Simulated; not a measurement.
```cif
data_rbgeh3
_symmetry_space_group_name_H-M 'Pm-3m'
_symmetry_Int_Tables_number 221
_cell_length_a 4.0529
_cell_length_b 4.0529
_cell_length_c 4.0529
_cell_angle_alpha 90.000
_cell_angle_beta 90.000
_cell_angle_gamma 90.000
_cell_volume 66.57
loop_
_atom_site_label
_atom_site_type_symbol
_atom_site_symmetry_multiplicity
_atom_site_Wyckoff_symbol
_atom_site_fract_x
_atom_site_fract_y
_atom_site_fract_z
_atom_site_occupancy
Rb1 Rb 1 a 0.00000 0.00000 0.00000 1
Ge1 Ge 1 b 0.50000 0.50000 0.50000 1
H1 H 3 c 0.50000 0.50000 0.00000 1
_calc_subject 'RbGeH3 (model cell, started as cubic perovskite with Ge in the octahedra): relaxing the cell for a phonon run'
_calc_method 'DFT PBEsol, scalar-relativistic, plane waves, PAW; PAW set soft_1'
_calc_program 'unnamed code'
_calc_settings_of_one_run 'cutoff 420 eV, 12×12×12 k-mesh, Methfessel-Paxton occupations, smearing width 0.2 eV, PAW set soft 1'
_calc_cost '4 runs, 8.5 s in all on 8 threads of Arm Neoverse V2, shared host (the runs of this entry)'
_calc_notes 'The structure was built from a prototype and need not be the compound’s stable phase. The PAW files were made for PBE and serve the other functionals too. The starting cell was built on a prototype and not taken from a measurement, so the phase need not exist.'
_calc_space_group_after_relaxation_within_0p01_a 'Pm-3m'
_calc_lattice_constant_a '4.053 Å'
_calc_lattice_constant_b '4.053 Å'
_calc_lattice_constant_c '4.053 Å'
_calc_volume_per_atom '13.3 Å³'
```

[Logs are printed without paths, hosts, clocks, repeated set-up lines and the standing remarks that a program may print on its own settings, such as how far it seeks lower states.]

[Hosts, paths, dates, database ids (printed as entryN), source tags and the programs' standing remarks are cut or masked in the printed files.]
